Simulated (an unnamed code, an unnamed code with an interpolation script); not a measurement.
# G0W0 band structure of BaTiO3 (R3m)

Aim: the G0W0 bands of BaTiO3 (R3m) along the symmetry lines, with the gap off the mesh.

Calculated with the unnamed code; LDA, Wannier functions and G0W0, plane waves, PAW.

### Step 1. The starting structure

Symmetry: R3m, No. 160, trigonal system. The conventional cell has a = 5.655 Å, b = 5.655 Å, c = 6.955 Å, α = 90.00°, β = 90.00°, γ = 120.00°. Nearest to Ba lie 12 O at 2.79 to 2.89 Å. Ti has 6 O at 1.87 to 2.14 Å nearest. Nearest to O lie 2 Ti at 1.87 to 2.14 Å and 4 Ba at 2.79 to 2.89 Å. Farther neighbours and most contacts between anions are not listed.

Coordinates:

```cif
data_structure
_symmetry_space_group_name_H-M 'P 1'
_symmetry_Int_Tables_number 1
_cell_length_a 4.0042
_cell_length_b 4.0042
_cell_length_c 4.0042
_cell_angle_alpha 89.837
_cell_angle_beta 89.837
_cell_angle_gamma 89.837
_cell_volume 64.20
loop_
_atom_site_label
_atom_site_type_symbol
_atom_site_fract_x
_atom_site_fract_y
_atom_site_fract_z
_atom_site_occupancy
Ba1 Ba 0.00000 0.00000 0.00000 1
Ti2 Ti 0.48450 0.48450 0.48450 1
O3 O 0.50860 0.50860 0.01750 1
O4 O 0.01750 0.50860 0.50860 1
O5 O 0.50860 0.01750 0.50860 1
```

The cell and positions come from the Crystallography Open Database and are kept as given unless a step says otherwise. Spin-orbit coupling is left out unless a step names it.

### Step 2. LDA bands

The cheap functional maps the bands first; the places of the edges decide which points the dearer methods must see.

This step: DFT, LDA, plane waves, PAW; PAW set soft_1.

input.yaml reads:

```yaml
crystal:
  lattice:
    - [2.8273666084, 1.6323808724, 2.3183934932]
    - [-2.8273666084, 1.6323808724, 2.3183934932]
    - [0.0, -3.2647617449, 2.3183934932]
  atoms:
    - { symbol: Ba, position: [0.0, 0.0, 0.0] }
    - { symbol: Ti, position: [0.4845, 0.4845, 0.4845] }
    - { symbol: O, position: [0.5086, 0.5086, 0.0175] }
    - { symbol: O, position: [0.0175, 0.5086, 0.5086] }
    - { symbol: O, position: [0.5086, 0.0175, 0.5086] }
kpoints:
  mp_grid: { grid: [4, 4, 4] }
  band_path:
    path:
      - [[0.0, 0.0, 0.0], [0.5, 0.5, 0.5], [0.50282879, 0.49717121, 0.5]]
      - [[0.5, -0.49717121, 0.49717121], [0.5, 0.0, 0.0], [0.0, 0.0, 0.0], [0.49858561, -0.49858561, 0.0]]
      - [[0.50141439, 0.0, 0.49858561], [0.5, 0.0, 0.5], [0.0, 0.0, 0.0]]
    npoints: 10
hamiltonian:
  xc: lda
  pseudopotentials: { kind: paw, paw: { folder: soft_1 }, xc_functional: pbe }
scf:
  occupations: { method: fermi_dirac, width: 0.02 }
  n_extra_bands: 34
output:
  eigenvalues: true
  fatbands: true
  write_density: true
  write_potential: true
  elf: true
  volumetric_format: npy
```

Run with:

```
$ dft run input.yaml --threads 3 --pin off --max-ram 92160MiB --backend cuda --events-out ev --progress --plain --runs-dir out --devices 1 --max-vram 13GiB
```

Numbers of over 12 decimals in the logs are rounded to 6 here.

Log:

```text
scf.n_extra_bands = 34 over 20 filled bands (N_el = 40.0): the run solves 54 bands
GPUs: using 1 of 1 available (devices: 1).
Engine: dft, x86_64-unknown-linux-gnu
Pseudopotentials: kind: paw
Pseudopotential: Ba, paw, valence charge 10, recommended cutoff 420 eV (normal), soft_1/Ba.paw
Pseudopotential: Ti, paw, valence charge 12, recommended cutoff 420 eV (normal), soft_1/Ti.paw
Pseudopotential: O, paw, valence charge 6, recommended cutoff 420 eV (normal), soft_1/O.paw
Functional definition: SPW92
  exchange = slater_x
  correlation = pw_c
device memory: the entry about to start is reckoned to put 1.9 GiB on a device that reports 32.4 GiB free (of which the cap on the GPU budget leaves the run 13.0 GiB)
GPU FFT provider: cuFFT
GPU libraries: cuBLAS 13.8.2, cuFFT 12.4.0, cuSOLVER 12.3.4
Crystal: 5 atoms, lattice volume = 64.201 Å³
Basis set: ecut = 420 eV, 1237 PW (Γ)
Bands: 54, of which v1, the nominal top of the filled ones, is band 20 counted from 1 (19 counted from 0)
Symmetry: 6 space group operations
Space group: R3m (ITA 160), of the structure as read, at distance tolerance 4.0e-5 Å
k-points: 13 of 64 (time reversal used)
Non-local potential: Ba, projectors of the file, l = 0: 3, l = 1: 2, l = 2: 2, l = 3: 2
Non-local potential: Ti, projectors of the file, l = 0: 3, l = 1: 2, l = 2: 3, l = 3: 1
Non-local potential: O, projectors of the file, l = 0: 2, l = 1: 2, l = 2: 1
PAW form: soft (Blöchl's): semilocal exchange-correlation on the pseudo side does not see the compensation charge
PAW frozen core: Ba, regenerated for the run's functional, and the local potential with it (the file was generated under x = pbe(κ = 0.804, μ = 0.219515), c = pbe(β = 0.066725))
PAW frozen core: Ti, regenerated for the run's functional, and the local potential with it (the file was generated under x = pbe(κ = 0.804, μ = 0.219515), c = pbe(β = 0.066725))
PAW frozen core: O, regenerated for the run's functional, and the local potential with it (the file was generated under x = pbe(κ = 0.804, μ = 0.219515), c = pbe(β = 0.066725))
PAW one-centre angular grid: Ba, 194 points (default); XC on 64 Gauss nodes
PAW one-centre angular grid: Ti, 590 points (default); XC on 64 Gauss nodes
PAW one-centre angular grid: O, 110 points (default); XC on 64 Gauss nodes
Initial density: superposition of atomic densities (chi_scale 0.1, normalization cell, long waves kept (reshape's long-wave potential 0.00 eV rms))
Initial wavefunctions: pseudopotential atomic-orbital guess
GPU buffer pool allocated for 19683 grid points (all kernels)
GPU transforms: local potential and band sums: pruned to the plane-wave sphere, on 27×27×27
Functional: x = slater, c = lda
SCF iter   1: F=—  HF=-9905.098202 eV  |F-HF|=—  |Δ(HF+E_count)|=         —  Δρ=5.58e-2  dr2=1.94e0  ethr=3.10e-3  ⟨swp⟩=6.2  Hψ=3610  notcnv=0  defer=165
preconditioner: auto → Resta (q_TF=auto, 2.521 Å⁻¹)  ε∞=2.6  [insulator: Δε(μ)=2.557 eV  Ē_g=20.295 eV  σ=0.020 eV  W_gap=1.00  n_scr=18 (ndim 8)  ℏωp=25.4 eV  f_vac=0.000  D(μ)=0.00/eV (n_scr^D=0)  ε∞_Penn≈2.6]
SCF iter   2: F=—  HF=-9904.700164 eV  |F-HF|=—  |Δ(HF+E_count)|=   3.98e-1  Δρ=2.44e-2  dr2=5.05e-1  ethr=3.10e-3  ⟨swp⟩=2.0  Hψ=903  notcnv=0  defer=358
SCF iter   3: F=—  HF=-9904.588767 eV  |F-HF|=—  |Δ(HF+E_count)|=   1.11e-1  Δρ=5.37e-3  dr2=2.58e-2  ethr=1.26e-3  ⟨swp⟩=2.2  Hψ=640  notcnv=0  defer=358
SCF iter   4: F=—  HF=-9904.583770 eV  |F-HF|=—  |Δ(HF+E_count)|=   5.00e-3  Δρ=4.84e-4  dr2=6.66e-5  ethr=6.44e-5  ⟨swp⟩=2.5  Hψ=581  notcnv=0  defer=358
SCF iter   5: F=—  HF=-9904.583850 eV  |F-HF|=—  |Δ(HF+E_count)|=   8.00e-5  Δρ=8.33e-5  dr2=3.40e-6  ethr=1.66e-7  ⟨swp⟩=2.5  Hψ=949  notcnv=0  defer=356
SCF iter   6: F=—  HF=-9904.583850 eV  |F-HF|=—  |Δ(HF+E_count)|=   1.45e-7  Δρ=2.69e-5  dr2=3.08e-7  ethr=8.50e-9  ⟨swp⟩=2.0  Hψ=549  notcnv=0  defer=356
SCF iter   7: F=-9904.583849 eV  HF=-9904.583849 eV  |F-HF|=9.08e-9  |Δ(HF+E_count)|=   8.75e-8  Δρ=5.19e-6  dr2=1.49e-8  ethr=2.50e-10  ⟨swp⟩=9.2  Hψ=4028  notcnv=0
SCF 1 converged in 7 iterations: F = -9904.583849 eV  dr2 = 1.49e-8
[...]
device memory: the entry about to start is reckoned to put 1.5 GiB on a device that reports 32.4 GiB free (of which the cap on the GPU budget leaves the run 13.0 GiB)
NSCF: frozen V_eff on 73 k-points
SCF converged after 7 iterations
Free energy (F): -9904.583849 eV
Harris-Foulkes:  -9904.583849 eV  (|F-HF|=9.08e-9)
Internal energy: -9904.583849 eV  (E = F + TS)
E sigma→0 (E₀):  -9904.583849 eV
Fermi energy:    11.000179 eV
--- Per-component energies (eV) ---
  E_band       = -151.079465
  E_kinetic    = 942.909162
  E_local      = -2203.239204  (includes V_loc(G=0)·N_el)
  E_nonlocal   = 320.909704
  E_hartree    = 842.709314
  E_xc         = -526.072840
  E_vxc        = -549.301101  (∫ρ·V_xc dr)
  E_paw        = -6473.487779  (= ΣΔE_a)
  E_vpaw       = -347.776380  (= ΣTr[D̂ρ^β])
  E_aug_tail   = 0.002241  (compensation charges beyond the density's cutoff)
  E_ewald      = -2809.213684
  E_core_change = 0.899235  (= ΣΔE_core)
  E_smearing   = -0.000000  (= −TS)
  E_closure    = -0.000000  (closes the sum)
  Σ components = -9904.583849   (vs F -9904.583849, Δ=0.00e0)
--- Band table (eV; the first three rows and the last of 13) ---
  k-point 0: bands = [... 16 lower, 8.7190, 9.3229, 9.4671, 9.4671, 12.1723, 12.1723, 12.3275, 14.3942, ... 30 higher]
  k-point 1: bands = [... 16 lower, 8.3858, 8.6098, 9.1870, 9.2337, 12.2620, 12.8857, 12.9676, 14.3853, ... 30 higher]
  k-point 2: bands = [... 16 lower, 8.1369, 8.1936, 8.8899, 9.0296, 12.3295, 13.6159, 13.7111, 14.3552, ... 30 higher]
  k-point 12: bands = [... 16 lower, 7.5310, 9.8031, 9.8031, 9.8180, 14.1729, 14.3216, 14.3216, 16.4734, ... 30 higher]
```

Run time: 13 s. Hardware: 1 × NVIDIA H100 80GB HBM3 (shared by 6 runs) with 3 threads of AMD EPYC 7R13 (Zen 3), shared host; peak memory 0.93 GiB.

In the SCF lines HF is the Harris–Foulkes energy and dr2 the Hartree energy of the density residual, in eV; the loop may stop once dr2 is under the threshold and the program's other checks hold. Hψ counts applications of the Hamiltonian.

This step gave:

```yaml
filled_bands: 20
gap: 2.354 eV
valence_top_at: T
conduction_bottom_at: Γ
least_direct_gap: 2.685 eV
```

The gap is indirect, with the least direct gap 0.33 eV higher.

Electrostatic potential energy in the ac plane of the conventional cell at fractional y = 0.000, with atoms of Ba and Ti and O within 0.2 Å of it. With pseudopotentials it is smooth inside the atoms' cores, unlike the true potential.

Ten even steps from '_' (-40 eV) to '@' (15 eV), each cell a mean:
```
____--##@@@@##--::++@@@@%%**..__
..::**%%@@@@@@%%##@@@@@@@@##==..
++##%%@@@@@@@@@@@@@@@@@@@@%%##**
%%@@@@@@@@@@@@@@@@@@@@@@@@@@@@%%
@@@@@@@@@@@@@@@@@@@@@@@@@@@@@@@@
@@@@@@@@@@@@@@@@@@@@@@@@@@@@@@@@
%%%%@@@@@@@@@@@@@@@@@@@@@@@@@@%%
==++%%@@@@@@@@@@@@@@@@@@@@%%##==
..::++%%@@@@@@@@@@@@@@@@@@##--..
....==%%@@@@@@@@@@@@@@@@@@**::..
..::++%%@@@@@@@@@@@@@@@@@@##--..
--++##@@@@@@@@@@@@@@@@@@@@%%**==
##%%@@@@@@@@@@@@@@@@@@@@@@@@@@%%
@@@@@@@@@@@@@@@@@@@@@@@@@@@@@@@@
@@@@@@@@@@@@@@@@@@@@@@@@@@@@@@@@
##%%@@@@@@@@@@@@@@@@@@@@@@@@%%%%
--++##@@@@@@@@%%%%@@@@@@@@%%**==
__..++%%@@@@##--::++@@@@@@**::__
____--##@@@@++..__--%%@@%%++____
```
Columns run along a (5.7 Å; values clipped at the 3rd and 97th percentile), rows up along c (7.0 Å), edges of the conventional cell, whose origin can differ from the input's. Atoms in or near the plane, at fractional coordinates: Ba at (0.00, 0.00), Ti at (0.00, 0.48), O at (0.50, 0.01).

Valence density in the ac plane of the conventional cell at fractional y = 0.000, with atoms of Ba and Ti and O within 0.2 Å of it. It is the smooth field of the valence electrons, not physical close to the nuclei.

Values in e/Å³, 19 rows by 16 columns, each cell a mean:
```
 1  1  1  0  0  0  1  4  5  2  1  0  0  1  1  1
 1  1  1  0  0  0  0  1  1  1  0  0  0  0  1  1
 1  1  0  0  0  0  0  0  0  0  0  0  0  0  0  1
 0  0  0  0  0  0  0  0  0  0  0  0  0  0  0  0
 0  0  0  0  0  0  0  0  0  0  0  0  0  0  0  0
 0  0  0  0  1  0  0  0  0  0  0  1  1  0  0  0
 0  0  0  0  1  0  0  0  0  0  0  0  1  0  0  0
 1  1  0  0  0  0  0  0  0  0  0  0  0  0  0  1
 7  3  1  0  0  0  0  0  0  0  0  0  0  0  2  6
11  6  1  0  0  0  0  0  0  0  0  0  0  0  3  9
 8  4  1  0  0  0  0  0  0  0  0  0  0  1  2  6
 2  1  1  1  1  0  0  0  0  0  0  0  1  1  1  2
 0  0  0  1  1  0  0  0  0  0  0  1  1  1  0  0
 0  0  0  0  0  0  0  0  0  0  0  0  0  0  0  0
 0  0  0  0  0  0  0  0  0  0  0  0  0  0  0  0
 0  0  0  0  0  0  0  0  0  0  0  0  0  0  0  0
 1  1  0  0  0  0  0  1  1  1  0  0  0  0  1  1
 1  1  1  0  0  0  1  3  4  2  1  0  0  1  1  1
 1  1  1  0  0  0  2  6  8  4  1  0  0  1  1  1
```
Columns run along a (5.7 Å), rows up along c (7.0 Å), edges of the conventional cell, whose origin can differ from the input's. Atoms in or near the plane, at fractional coordinates: Ba at (0.00, 0.00), Ti at (0.00, 0.48), O at (0.50, 0.01).

### Step 3. Wannier functions (O:2p Ti:3d) on 8×8×8

Localised functions give a small Hamiltonian that interpolates between mesh points at no cost.

This step: maximally localised Wannier functions, LDA, plane waves, PAW; PAW set soft_1.

input.yaml, the sections that differ from step 2:

```yaml
kpoints:
  mp_grid: { grid: [4, 4, 4] }
scf:
  occupations: { method: fixed }
  n_extra_bands: 34
output:
  wannier:
    kmesh: [8, 8, 8]
    projections: [{ species: O, l: p, shell: 2 }, { species: Ti, l: d, shell: 3 }]
    minimise: true
    write_hr: true
    seedname: w
    conv_tol: 1.0e-06
    max_iter: 20000
    stability_check: false
    disentanglement:
      window: [5.32, 18.7]
      frozen_window: [5.32, 14.37]
      conv_tol: 1.0e-08
# crystal, hamiltonian: as in step 2
```

Log:

```text
[...]
GPUs: using 1 of 1 available (devices: 1).
[...]
GPU FFT provider: cuFFT
GPU libraries: cuBLAS 13.8.2, cuFFT 12.4.0, cuSOLVER 12.3.4
Crystal: 5 atoms, lattice volume = 64.201 Å³
Basis set: ecut = 420 eV, 1237 PW (Γ)
Bands: 54, of which v1, the nominal top of the filled ones, is band 20 counted from 1 (19 counted from 0)
Symmetry: 6 space group operations
[...]
k-points: 13 of 64 (time reversal used)
[...]
GPU buffer pool allocated for 19683 grid points (all kernels)
[...]
SCF iter   1: F=—  HF=-9905.098399 eV  |F-HF|=—  |Δ(HF+E_count)|=         —  Δρ=5.59e-2  dr2=1.95e0  ethr=3.10e-3  ⟨swp⟩=4.8  Hψ=2548  notcnv=0  defer=399
[...]
SCF iter   9: F=-9904.583849 eV  HF=-9904.583849 eV  |F-HF|=1.68e-9  |Δ(HF+E_count)|=   1.16e-8  Δρ=2.24e-6  dr2=2.41e-9  ethr=2.50e-10  ⟨swp⟩=11.1  Hψ=4859  notcnv=0
SCF 1 converged in 9 iterations: F = -9904.583849 eV  dr2 = 2.41e-9
[...]
NSCF: frozen V_eff on 13 k-points
the band table was solved once the SCF had ended and its energy, with any forces and stress, was formed, with the checks that follow a solve (2564 applications of the Hamiltonian). They found nothing against the state; the energy, forces and stress were not computed again (output.eigenvalues in the input reference)
[...]
NSCF: frozen V_eff on 67 k-points, pencils in batches of 32, up to order 216
the Wannier pass solved 67 of the 512 points of its mesh, and has the states at the others by symmetry: states obtained by the crystal's operations at points that were solved too leave a residual of 2.03e-13 eV (read by the count's bands and the next), within 5.56e-6 eV
SCF converged after 9 iterations
Free energy (F): -9904.583849 eV
[...]
Internal energy: -9904.583849 eV  (E = F + TS)
E sigma→0 (E₀):  -9904.583849 eV
Fermi energy:    9.818004 eV
[...]
--- Band table (eV; the first three rows and the last of 13) ---
  k-point 0: bands = [... 16 lower, 8.7190, 9.3229, 9.4671, 9.4671, 12.1723, 12.1723, 12.3275, 14.3943, ... 30 higher]
  k-point 1: bands = [... 16 lower, 8.3858, 8.6098, 9.1870, 9.2337, 12.2620, 12.8858, 12.9677, 14.3854, ... 30 higher]
  k-point 2: bands = [... 16 lower, 8.1369, 8.1936, 8.8899, 9.0296, 12.3295, 13.6159, 13.7112, 14.3553, ... 30 higher]
  k-point 12: bands = [... 16 lower, 7.5310, 9.8031, 9.8031, 9.8180, 14.1730, 14.3217, 14.3217, 16.4735, ... 30 higher]
Wannier search: line search 1 of at most 20000: gauge-dependent spread (as the search counts it) 0.4847851 Å², largest recent change 5.5e-2 Å² against conv_tol 1.0e-6 Å², 0 stops escaped
```

It took 16 s on 1 × NVIDIA H100 80GB HBM3 (shared by 6 runs) with 3 threads; peak memory 1.3 GiB.

This step gave:

| Quantity | Value |
| --- | --- |
| gauge-invariant spread | 15.06 Å² |
| diagonal spread | 0.001759 Å² |
| off-diagonal spread | 0.3604 Å² |
| total spread | 15.42 Å² |
| least projectability | 0.6632 |
| localisation steps | 49 |
| disentanglement steps | 119 |
| r.m.s. interpolation error | 1.13e-4 eV |
| r.m.s. error near the gap | 1.01e-4 eV |

Near the gap the model misses directly solved bands by 0.1 meV r.m.s. and by 1 meV at most in the window tested. This tests the starting bands, not the corrections carried with them.

Wannier functions, by row:

```tsv
function	x (Å)	y (Å)	z (Å)	spread (Å²)	nearest atom	distance (Å)
1	0	1.608	2.401	1.167	O3	0.005
2	0	1.605	2.394	1.332	O3	0.005
3	0	1.641	2.407	1.005	O3	0.039
4	-1.392	-0.804	2.401	1.167	O4	0.005
5	-1.418	-0.808	2.404	1.087	O4	0.031
6	-1.393	-0.815	2.397	1.251	O4	0.014
7	1.392	-0.804	2.401	1.167	O5	0.005
8	1.418	-0.808	2.404	1.087	O5	0.031
9	1.393	-0.815	2.397	1.251	O5	0.014
10	0	0	3.335	1.047	Ti2	0.035
11	0	-0.027	3.405	0.919	Ti2	0.044
12	0	0.027	3.405	0.919	Ti2	0.044
13	0	-0.051	3.35	1.011	Ti2	0.055
14	0	0.051	3.35	1.011	Ti2	0.055
```

Frozen up to 4.55 eV; above it the model need not follow the bands. Electronic bands along the path, in eV, zero at the valence-band top:

```tsv
point	band 17	band 18	band 19	band 20	band 21	band 22	band 23	band 24
Γ	-1.10	-0.50	-0.35	-0.35	2.35	2.35	2.51	4.58
halfway	-2.32	-0.72	-0.72	-0.58	3.52	3.53	3.53	6.31
T	-2.29	-0.01	-0.01	0.00	4.36	4.50	4.50	7.77
halfway	-2.29	-0.01	-0.01	0.00	4.35	4.50	4.50	7.77
H2	-2.29	-0.02	-0.01	0.00	4.35	4.50	4.50	7.77
jump to H0	-2.29	-0.02	-0.01	0.00	4.35	4.50	4.50	7.77
halfway	-2.10	-0.82	-0.57	-0.51	3.52	3.97	4.09	6.28
L	-1.68	-1.62	-0.93	-0.79	2.51	3.80	3.89	4.54
halfway	-1.43	-1.21	-0.63	-0.58	2.44	3.07	3.15	4.57
Γ	-1.10	-0.50	-0.35	-0.35	2.35	2.35	2.51	4.58
halfway	-1.60	-1.07	-0.86	-0.45	2.98	3.21	3.41	5.04
S0	-1.60	-0.85	-0.81	-0.05	3.88	3.88	4.22	5.18
jump to S2	-1.60	-0.85	-0.81	-0.05	3.88	3.88	4.22	5.18
halfway	-1.60	-0.85	-0.81	-0.05	3.88	3.88	4.22	5.18
F	-1.60	-0.85	-0.81	-0.05	3.88	3.88	4.22	5.18
halfway	-1.63	-0.99	-0.89	-0.47	3.06	3.20	3.41	5.05
Γ	-1.10	-0.50	-0.35	-0.35	2.35	2.35	2.51	4.58
```

The same for Kohn-Sham, solved directly:

```tsv
point	band 17	band 18	band 19	band 20	band 21	band 22	band 23	band 24
Γ	-1.10	-0.50	-0.35	-0.35	2.35	2.35	2.51	4.58
T	-2.29	-0.01	-0.01	0.00	4.35	4.50	4.50	6.66
H2	-2.29	-0.02	-0.01	0.00	4.35	4.50	4.50	6.66
H0	-2.29	-0.02	-0.01	0.00	4.35	4.50	4.50	6.66
L	-1.68	-1.62	-0.93	-0.79	2.51	3.80	3.89	4.54
Γ	-1.10	-0.50	-0.35	-0.35	2.35	2.35	2.51	4.58
S0	-1.60	-0.85	-0.81	-0.05	3.88	3.88	4.22	5.13
S2	-1.60	-0.85	-0.81	-0.05	3.88	3.88	4.22	5.13
F	-1.60	-0.85	-0.81	-0.05	3.88	3.88	4.22	5.13
Γ	-1.10	-0.50	-0.35	-0.35	2.35	2.35	2.51	4.58
```

(Part 1 of 2 ends here.)

[Paths, hosts, dates, memory and timing lines, banners, echoed tables and standing remarks are left out of the program output.]

[Logs are printed without paths, hosts, clocks, repeated set-up lines and the standing remarks that a program may print on its own settings, such as how far it seeks lower states.]

[Runs of the session that timed out or met a known fault of the program may be left out.]

[Hosts, paths, dates, database ids (printed as entryN), source tags and the programs' standing remarks are cut or masked in the printed files.]
